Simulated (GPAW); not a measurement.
# A Zn chain with one S atom in line: converging a transmission, part 3 of 4

Aim: the cheapest settings that leave the conductance of a Zn chain with one S atom in line unchanged.

GPAW 26.7.0; GPAW LCAO, PAW setups; Landauer transmission from Green's functions with principal layers (ASE), zero bias.

So far, conductance (G₀): step 2 (base settings) 0.339; step 6 (energies [-2, 2, 0.0125] eV) 0.342; step 8 (varying the density threshold: conv = 0.1) 0.363; step 9 (density threshold: conv = 0.01) 0.363; step 13 (another cell) 0.0120.

## (14) Varying the width of the vacuum box, box 6 × 6 Å

The cell differs from the one that the last finished run ended in (a 5.000 → 6.000 Å, b 5.000 → 6.000 Å).

run.py reads:

```python
import json
import numpy as np
from ase import Atoms
from ase.transport.calculators import TransportCalculator
from gpaw import GPAW, FermiDirac
from gpaw.lcao.tools import get_lcao_hamiltonian
from scipy.linalg import eigh

# The junction with lead layers at both ends, along the third cell vector
device = Atoms(
    ['Zn', 'Zn', 'Zn', 'Zn', 'Zn', 'Zn', 'S', 'Zn', 'Zn', 'Zn', 'Zn', 'Zn', 'Zn'],
    positions=[
        [3.00000, 3.00000, 1.30000],
        [3.00000, 3.00000, 3.90000],
        [3.00000, 3.00000, 6.50000],
        [3.00000, 3.00000, 9.10000],
        [3.00000, 3.00000, 11.70000],
        [3.00000, 3.00000, 14.30000],
        [3.00000, 3.00000, 16.51630],
        [3.00000, 3.00000, 18.73260],
        [3.00000, 3.00000, 21.33260],
        [3.00000, 3.00000, 23.93260],
        [3.00000, 3.00000, 26.53260],
        [3.00000, 3.00000, 29.13260],
        [3.00000, 3.00000, 31.73260]],
    cell=[[6.0, 0.0, 0.0], [0.0, 6.0, 0.0], [0.0, 0.0, 33.0326]],
    pbc=True)

# One principal layer of the lead: the first 4 atoms of the device
lead = Atoms(
    ['Zn', 'Zn', 'Zn', 'Zn'],
    positions=[
        [3.00000, 3.00000, 1.30000],
        [3.00000, 3.00000, 3.90000],
        [3.00000, 3.00000, 6.50000],
        [3.00000, 3.00000, 9.10000]],
    cell=[[6.0, 0.0, 0.0], [0.0, 6.0, 0.0], [0.0, 0.0, 10.4]],
    pbc=True)

settings = dict(mode='lcao', basis='dzp', xc='PBE', h=0.2,
                occupations=FermiDirac(0.1), maxiter=250,
                mixer=dict(beta=0.1, nmaxold=8, weight=100.0),
                convergence=dict(density=0.0001))
energies = np.arange(-2, 2 + 1e-9, 0.05)
eta = 0.0001
n1, n2 = 1, 1
# k and -k transmit alike, so half of the mesh across the current serves
mesh = [(i, j) for i in range(n1) for j in range(n2) if (i, j) <= (-i % n1, -j % n2)]
weights = np.array([1 if (i, j) == (-i % n1, -j % n2) else 2 for i, j in mesh]) / (n1 * n2)

# [... helper functions left out ...]
fermi_lead = ground_state(lead, (1, 1, 11), 'lead.txt')
fermi_device = ground_state(device, (1, 1, 3), 'device.txt')
# [... loop over the mesh left out, but for ...]
        # Shift the lead onto the potential of the device's first layer
        shift = ((H[:, 0, 0] - H0[:, 0, 0]) / S0[0, 0]).real.mean()
# [...]
kT = 8.617333e-5 * 500
bias = [0.1, 0.2, 0.5, 1.0, 1.5, 2.0]
# [... integrals and printing left out ...]
```

On the command line:

```bash
$ OMP_NUM_THREADS=1 OPENBLAS_NUM_THREADS=2 python run.py
```

What it wrote:

```text
basis functions: device 265, principal layer 84
Fermi level: lead -0.6749 eV, device -1.1504 eV; lead shifted by 0.0373 eV
largest coupling past the next layer 2.47e-07 eV, largest misfit of the first layer 0.162 eV
  E-E_F (eV)   T (one spin)  channels
    -2.000    5.2939e-01    1.0000
    -1.950    5.3161e-01    1.0000
    -1.900    5.3385e-01    1.0000
    -1.850    5.3610e-01    1.0000
    -1.800    5.3836e-01    1.0000
    -1.750    5.4063e-01    1.0000
    -1.700    5.4291e-01    1.0000
    -1.650    5.4520e-01    1.0000
    -1.600    5.4750e-01    1.0000
    -1.550    5.4980e-01    1.0000
    -1.500    5.5211e-01    1.0000
    -1.450    5.5441e-01    1.0000
    -1.400    5.5671e-01    1.0000
    -1.350    5.5899e-01    1.0000
    -1.300    5.6125e-01    1.0000
    -1.250    5.6348e-01    1.0000
[...]
1.650    8.3104e-01    3.0000
     1.700    8.4239e-01    3.0000
     1.750    8.5452e-01    3.0000
     1.800    8.6740e-01    3.0000
     1.850    8.8104e-01    3.0000
     1.900    8.9542e-01    3.0000
     1.950    9.1052e-01    3.0000
     2.000    9.2633e-01    3.0000
conductance at 500 K: 0.0074153 G0 a cell; thermopower 423.8 uV/K
current from the zero-bias T(E) at 0.1 V: 0.070114 uA
current from the zero-bias T(E) at 0.2 V: 0.23004 uA
current from the zero-bias T(E) at 0.5 V: 2.6881 uA
current from the zero-bias T(E) at 1.0 V: 15.029 uA
current from the zero-bias T(E) at 1.5 V: 38.096 uA
current from the zero-bias T(E) at 2.0 V: 63.16 uA
```

Wall time 49 s (2 threads of Intel Xeon 6975P-C (Granite Rapids), shared host); peak memory 0.74 GiB.

Numbers from this step:

```
conductance                                 : 0.007415 G₀
largest misfit of the first principal layer : 0.1615 eV
shift that aligns the lead                  : 0.03732 eV
transmission at the Fermi level (one spin)  : 1.09e-8
```

One spin. Table of transmission, zone mean by energy, zero at the Fermi level:

| energy (eV) | transmission, zone mean |
| --- | --- |
| -2.000 | 0.529 |
| -1.800 | 0.538 |
| -1.600 | 0.547 |
| -1.400 | 0.557 |
| -1.200 | 0.566 |
| -1.000 | 0.573 |
| -0.800 | 0.578 |
| -0.750 | 0.578 |
| -0.600 | 0.574 |
| -0.400 | 0.542 |
| -0.200 | 0.337 |
| 0.000 | 1.1e-8 |
| 0.200 | 6.5e-9 |
| 0.400 | 7.2e-7 |
| 0.600 | 0.653 |
| 0.800 | 0.709 |
| 1.000 | 0.735 |
| 1.200 | 0.758 |
| 1.400 | 0.785 |
| 1.600 | 0.820 |
| 1.800 | 0.867 |
| 2.000 | 0.926 |

Crossings of the lead's bands, unfolded to its shortest repeat. Table of open channels, zone mean by energy, zero at the Fermi level:

energy (eV), open channels, zone mean and a bar:
```
    -2.00       1.00 ##########
    -1.90       1.00 ##########
    -1.80       1.00 ##########
    -1.70       1.00 ##########
    -1.55       1.00 ##########
    -1.45       1.00 ##########
    -1.35       1.00 ##########
    -1.25       1.00 ##########
    -1.15       1.00 ##########
    -1.05       1.00 ##########
    -0.90       1.00 ##########
    -0.80       1.00 ##########
    -0.70       1.00 ##########
    -0.60       1.00 ##########
    -0.50       1.00 ##########
    -0.40       1.00 ##########
    -0.25       1.00 ##########
    -0.15       1.00 ##########
    -0.05       0.00 
     0.00       0.00 
     0.05       0.00 
     0.15       0.00 
     0.25       0.00 
     0.40       0.00 
     0.50       3.00 ##############################
     0.60       3.00 ##############################
     0.70       3.00 ##############################
     0.80       3.00 ##############################
     0.90       3.00 ##############################
     1.05       3.00 ##############################
     1.15       3.00 ##############################
     1.25       3.00 ##############################
     1.35       3.00 ##############################
     1.45       3.00 ##############################
     1.55       3.00 ##############################
     1.70       3.00 ##############################
     1.80       3.00 ##############################
     1.90       3.00 ##############################
     2.00       3.00 ##############################
```

Not self-consistent under bias; the bias window is split evenly. Table of current through one cell, from the zero-bias transmission by bias:

| bias (V) | current through one cell, from the zero-bias transmission (μA) |
| --- | --- |
| 0.100 | 0.0701 |
| 0.200 | 0.230 |
| 0.500 | 2.69 |
| 1.000 | 15.0 |
| 1.500 | 38.1 |
| 2.000 | 63.2 |

The conductance, 0.00742 G₀, lies a factor of 46 below that of the base run.

## (15) Width of the vacuum box, box 7.5 × 7.5 Å

The cell differs from the one that the last finished run ended in (a 6.000 → 7.500 Å, b 6.000 → 7.500 Å).

Changes to run.py since step 14:

```diff
@@ -12,16 +12,16 @@
     positions=[
-        [3.00000, 3.00000, 1.30000],
-        [3.00000, 3.00000, 3.90000],
-        [3.00000, 3.00000, 6.50000],
-        [3.00000, 3.00000, 9.10000],
-        [3.00000, 3.00000, 11.70000],
-        [3.00000, 3.00000, 14.30000],
-        [3.00000, 3.00000, 16.51630],
-        [3.00000, 3.00000, 18.73260],
-        [3.00000, 3.00000, 21.33260],
-        [3.00000, 3.00000, 23.93260],
-        [3.00000, 3.00000, 26.53260],
-        [3.00000, 3.00000, 29.13260],
-        [3.00000, 3.00000, 31.73260]],
-    cell=[[6.0, 0.0, 0.0], [0.0, 6.0, 0.0], [0.0, 0.0, 33.0326]],
+        [3.75000, 3.75000, 1.30000],
+        [3.75000, 3.75000, 3.90000],
+        [3.75000, 3.75000, 6.50000],
+        [3.75000, 3.75000, 9.10000],
+        [3.75000, 3.75000, 11.70000],
+        [3.75000, 3.75000, 14.30000],
+        [3.75000, 3.75000, 16.51630],
+        [3.75000, 3.75000, 18.73260],
+        [3.75000, 3.75000, 21.33260],
+        [3.75000, 3.75000, 23.93260],
+        [3.75000, 3.75000, 26.53260],
+        [3.75000, 3.75000, 29.13260],
+        [3.75000, 3.75000, 31.73260]],
+    cell=[[7.5, 0.0, 0.0], [0.0, 7.5, 0.0], [0.0, 0.0, 33.0326]],
     pbc=True)
@@ -32,7 +32,7 @@
     positions=[
-        [3.00000, 3.00000, 1.30000],
-        [3.00000, 3.00000, 3.90000],
-        [3.00000, 3.00000, 6.50000],
-        [3.00000, 3.00000, 9.10000]],
-    cell=[[6.0, 0.0, 0.0], [0.0, 6.0, 0.0], [0.0, 0.0, 10.4]],
+        [3.75000, 3.75000, 1.30000],
+        [3.75000, 3.75000, 3.90000],
+        [3.75000, 3.75000, 6.50000],
+        [3.75000, 3.75000, 9.10000]],
+    cell=[[7.5, 0.0, 0.0], [0.0, 7.5, 0.0], [0.0, 0.0, 10.4]],
     pbc=True)
```

What it wrote:

```text
basis functions: device 265, principal layer 84
Fermi level: lead -1.3942 eV, device -1.8112 eV; lead shifted by 0.0450 eV
largest coupling past the next layer 2.45e-07 eV, largest misfit of the first layer 0.107 eV
  E-E_F (eV)   T (one spin)  channels
    -2.000    4.9894e-01    1.0000
    -1.950    5.0155e-01    1.0000
    -1.900    5.0411e-01    1.0000
[...]
1.950    1.0752e+00    3.0000
     2.000    1.0953e+00    3.0000
conductance at 500 K: 0.28464 G0 a cell; thermopower 65.1 uV/K
current from the zero-bias T(E) at 0.1 V: 2.1804 uA
current from the zero-bias T(E) at 0.2 V: 4.2394 uA
current from the zero-bias T(E) at 0.5 V: 9.9067 uA
current from the zero-bias T(E) at 1.0 V: 19.839 uA
current from the zero-bias T(E) at 1.5 V: 32.515 uA
current from the zero-bias T(E) at 2.0 V: 57.562 uA
```

Run time: 41 s. Hardware: 2 threads; peak memory 0.91 GiB.

The conductance, 0.285 G₀, lies 16 % below that of the base run.

## (16) Width of the vacuum box, box 11 × 11 Å

The cell differs from the one that the last finished run ended in (a 7.500 → 11.000 Å, b 7.500 → 11.000 Å).

Changes to run.py since step 15:

```diff
@@ -12,16 +12,16 @@
     positions=[
-        [3.75000, 3.75000, 1.30000],
-        [3.75000, 3.75000, 3.90000],
-        [3.75000, 3.75000, 6.50000],
-        [3.75000, 3.75000, 9.10000],
-        [3.75000, 3.75000, 11.70000],
-        [3.75000, 3.75000, 14.30000],
-        [3.75000, 3.75000, 16.51630],
-        [3.75000, 3.75000, 18.73260],
-        [3.75000, 3.75000, 21.33260],
-        [3.75000, 3.75000, 23.93260],
-        [3.75000, 3.75000, 26.53260],
-        [3.75000, 3.75000, 29.13260],
-        [3.75000, 3.75000, 31.73260]],
-    cell=[[7.5, 0.0, 0.0], [0.0, 7.5, 0.0], [0.0, 0.0, 33.0326]],
+        [5.50000, 5.50000, 1.30000],
+        [5.50000, 5.50000, 3.90000],
+        [5.50000, 5.50000, 6.50000],
+        [5.50000, 5.50000, 9.10000],
+        [5.50000, 5.50000, 11.70000],
+        [5.50000, 5.50000, 14.30000],
+        [5.50000, 5.50000, 16.51630],
+        [5.50000, 5.50000, 18.73260],
+        [5.50000, 5.50000, 21.33260],
+        [5.50000, 5.50000, 23.93260],
+        [5.50000, 5.50000, 26.53260],
+        [5.50000, 5.50000, 29.13260],
+        [5.50000, 5.50000, 31.73260]],
+    cell=[[11.0, 0.0, 0.0], [0.0, 11.0, 0.0], [0.0, 0.0, 33.0326]],
     pbc=True)
@@ -32,7 +32,7 @@
     positions=[
-        [3.75000, 3.75000, 1.30000],
-        [3.75000, 3.75000, 3.90000],
-        [3.75000, 3.75000, 6.50000],
-        [3.75000, 3.75000, 9.10000]],
-    cell=[[7.5, 0.0, 0.0], [0.0, 7.5, 0.0], [0.0, 0.0, 10.4]],
+        [5.50000, 5.50000, 1.30000],
+        [5.50000, 5.50000, 3.90000],
+        [5.50000, 5.50000, 6.50000],
+        [5.50000, 5.50000, 9.10000]],
+    cell=[[11.0, 0.0, 0.0], [0.0, 11.0, 0.0], [0.0, 0.0, 10.4]],
     pbc=True)
```

What it wrote:

```text
basis functions: device 265, principal layer 84
Fermi level: lead -2.0701 eV, device -2.4157 eV; lead shifted by 0.0435 eV
largest coupling past the next layer 2.45e-07 eV, largest misfit of the first layer 0.094 eV
  E-E_F (eV)   T (one spin)  channels
    -2.000    4.9924e-01    1.0000
    -1.950    5.0161e-01    1.0000
    -1.900    5.0389e-01    1.0000
[...]
1.950    1.2473e+00    3.0000
     2.000    1.2689e+00    3.0000
conductance at 500 K: 0.34067 G0 a cell; thermopower 32.64 uV/K
current from the zero-bias T(E) at 0.1 V: 2.6232 uA
current from the zero-bias T(E) at 0.2 V: 5.1496 uA
current from the zero-bias T(E) at 0.5 V: 11.598 uA
current from the zero-bias T(E) at 1.0 V: 21.242 uA
current from the zero-bias T(E) at 1.5 V: 32.686 uA
current from the zero-bias T(E) at 2.0 V: 58.323 uA
```

The job ended after 56 s (2 threads; peak memory 1.6 GiB).

One spin. Table of transmission, zone mean by energy, zero at the Fermi level:

energy (eV), transmission, zone mean and a bar:
```
    -2.00       0.50 ############
    -1.90       0.50 ############
    -1.80       0.51 ############
    -1.70       0.51 ############
    -1.55       0.52 ############
    -1.45       0.52 ############
    -1.35       0.52 ############
    -1.25       0.52 ############
    -1.15       0.53 ############
    -1.05       0.53 ############
    -0.90       0.53 ############
    -0.80       0.52 ############
    -0.70       0.52 ############
    -0.60       0.52 ############
    -0.50       0.51 ############
    -0.40       0.50 ############
    -0.25       0.47 ###########
    -0.15       0.44 ##########
    -0.05       0.39 #########
     0.00       0.36 ########
     0.05       0.31 #######
     0.15       0.16 ####
     0.25       0.00 
     0.40       0.00 
     0.50       0.01 
     0.60       0.01 
     0.70       0.02 
     0.80       1.03 ########################
     0.90       1.01 ########################
     1.05       0.98 #######################
     1.15       0.99 #######################
     1.25       1.00 ########################
     1.35       1.03 ########################
     1.45       1.06 #########################
     1.55       1.09 ##########################
     1.70       1.15 ###########################
     1.80       1.19 ############################
     1.90       1.23 #############################
     2.00       1.27 ##############################
```

The conductance, 0.341 G₀, lies 0.4 % above that of the base run.

## (17) Width of the vacuum box, box 13 × 13 Å

The cell differs from the one that the last finished run ended in (a 11.000 → 13.000 Å, b 11.000 → 13.000 Å).

Changes to run.py since step 16:

```diff
@@ -12,16 +12,16 @@
     positions=[
-        [5.50000, 5.50000, 1.30000],
-        [5.50000, 5.50000, 3.90000],
-        [5.50000, 5.50000, 6.50000],
-        [5.50000, 5.50000, 9.10000],
-        [5.50000, 5.50000, 11.70000],
-        [5.50000, 5.50000, 14.30000],
-        [5.50000, 5.50000, 16.51630],
-        [5.50000, 5.50000, 18.73260],
-        [5.50000, 5.50000, 21.33260],
-        [5.50000, 5.50000, 23.93260],
-        [5.50000, 5.50000, 26.53260],
-        [5.50000, 5.50000, 29.13260],
-        [5.50000, 5.50000, 31.73260]],
-    cell=[[11.0, 0.0, 0.0], [0.0, 11.0, 0.0], [0.0, 0.0, 33.0326]],
+        [6.50000, 6.50000, 1.30000],
+        [6.50000, 6.50000, 3.90000],
+        [6.50000, 6.50000, 6.50000],
+        [6.50000, 6.50000, 9.10000],
+        [6.50000, 6.50000, 11.70000],
+        [6.50000, 6.50000, 14.30000],
+        [6.50000, 6.50000, 16.51630],
+        [6.50000, 6.50000, 18.73260],
+        [6.50000, 6.50000, 21.33260],
+        [6.50000, 6.50000, 23.93260],
+        [6.50000, 6.50000, 26.53260],
+        [6.50000, 6.50000, 29.13260],
+        [6.50000, 6.50000, 31.73260]],
+    cell=[[13.0, 0.0, 0.0], [0.0, 13.0, 0.0], [0.0, 0.0, 33.0326]],
     pbc=True)
@@ -32,7 +32,7 @@
     positions=[
-        [5.50000, 5.50000, 1.30000],
-        [5.50000, 5.50000, 3.90000],
-        [5.50000, 5.50000, 6.50000],
-        [5.50000, 5.50000, 9.10000]],
-    cell=[[11.0, 0.0, 0.0], [0.0, 11.0, 0.0], [0.0, 0.0, 10.4]],
+        [6.50000, 6.50000, 1.30000],
+        [6.50000, 6.50000, 3.90000],
+        [6.50000, 6.50000, 6.50000],
+        [6.50000, 6.50000, 9.10000]],
+    cell=[[13.0, 0.0, 0.0], [0.0, 13.0, 0.0], [0.0, 0.0, 10.4]],
     pbc=True)
```

What it wrote:

```text
basis functions: device 265, principal layer 84
Fermi level: lead -2.2120 eV, device -2.5488 eV; lead shifted by 0.0490 eV
largest coupling past the next layer 2.45e-07 eV, largest misfit of the first layer 0.083 eV
  E-E_F (eV)   T (one spin)  [channel counts left out]
    -2.000    5.0122e-01
    -1.950    5.0348e-01
    -1.900    5.0565e-01
[...]
1.950    1.2870e+00
     2.000    1.3090e+00
conductance at 500 K: 0.33104 G0 a cell; thermopower 32.3 uV/K
current from the zero-bias T(E) at 0.1 V: 2.5502 uA
current from the zero-bias T(E) at 0.2 V: 5.0132 uA
current from the zero-bias T(E) at 0.5 V: 11.352 uA
current from the zero-bias T(E) at 1.0 V: 20.85 uA
current from the zero-bias T(E) at 1.5 V: 32.155 uA
current from the zero-bias T(E) at 2.0 V: 57.711 uA
```

Wall time 60 s (2 threads); peak memory 1.9 GiB.

The conductance, 0.331 G₀, lies 2.5 % below that of the base run.

## (18) Convergence in the width of the vacuum box

The runs and the base run on one axis.

This step: convergence of the conductance (GPAW 26.7.0).

Table of conductance by width of the vacuum box:

| width of the vacuum box (Å) | conductance (G₀) |
| --- | --- |
| 5.00 | 0.0120 |
| 6.00 | 0.00742 |
| 7.50 | 0.285 |
| 9.00 | 0.339 |
| 11.00 | 0.341 |
| 13.00 | 0.331 |

(Part 3 of 4 ends here.)

[Logs are printed without paths, hosts, clocks, repeated set-up lines and the standing remarks that a program may print on its own settings, such as how far it seeks lower states.]

[Hosts, paths, dates, database ids (printed as entryN), source tags and the programs' standing remarks are cut or masked in the printed files.]
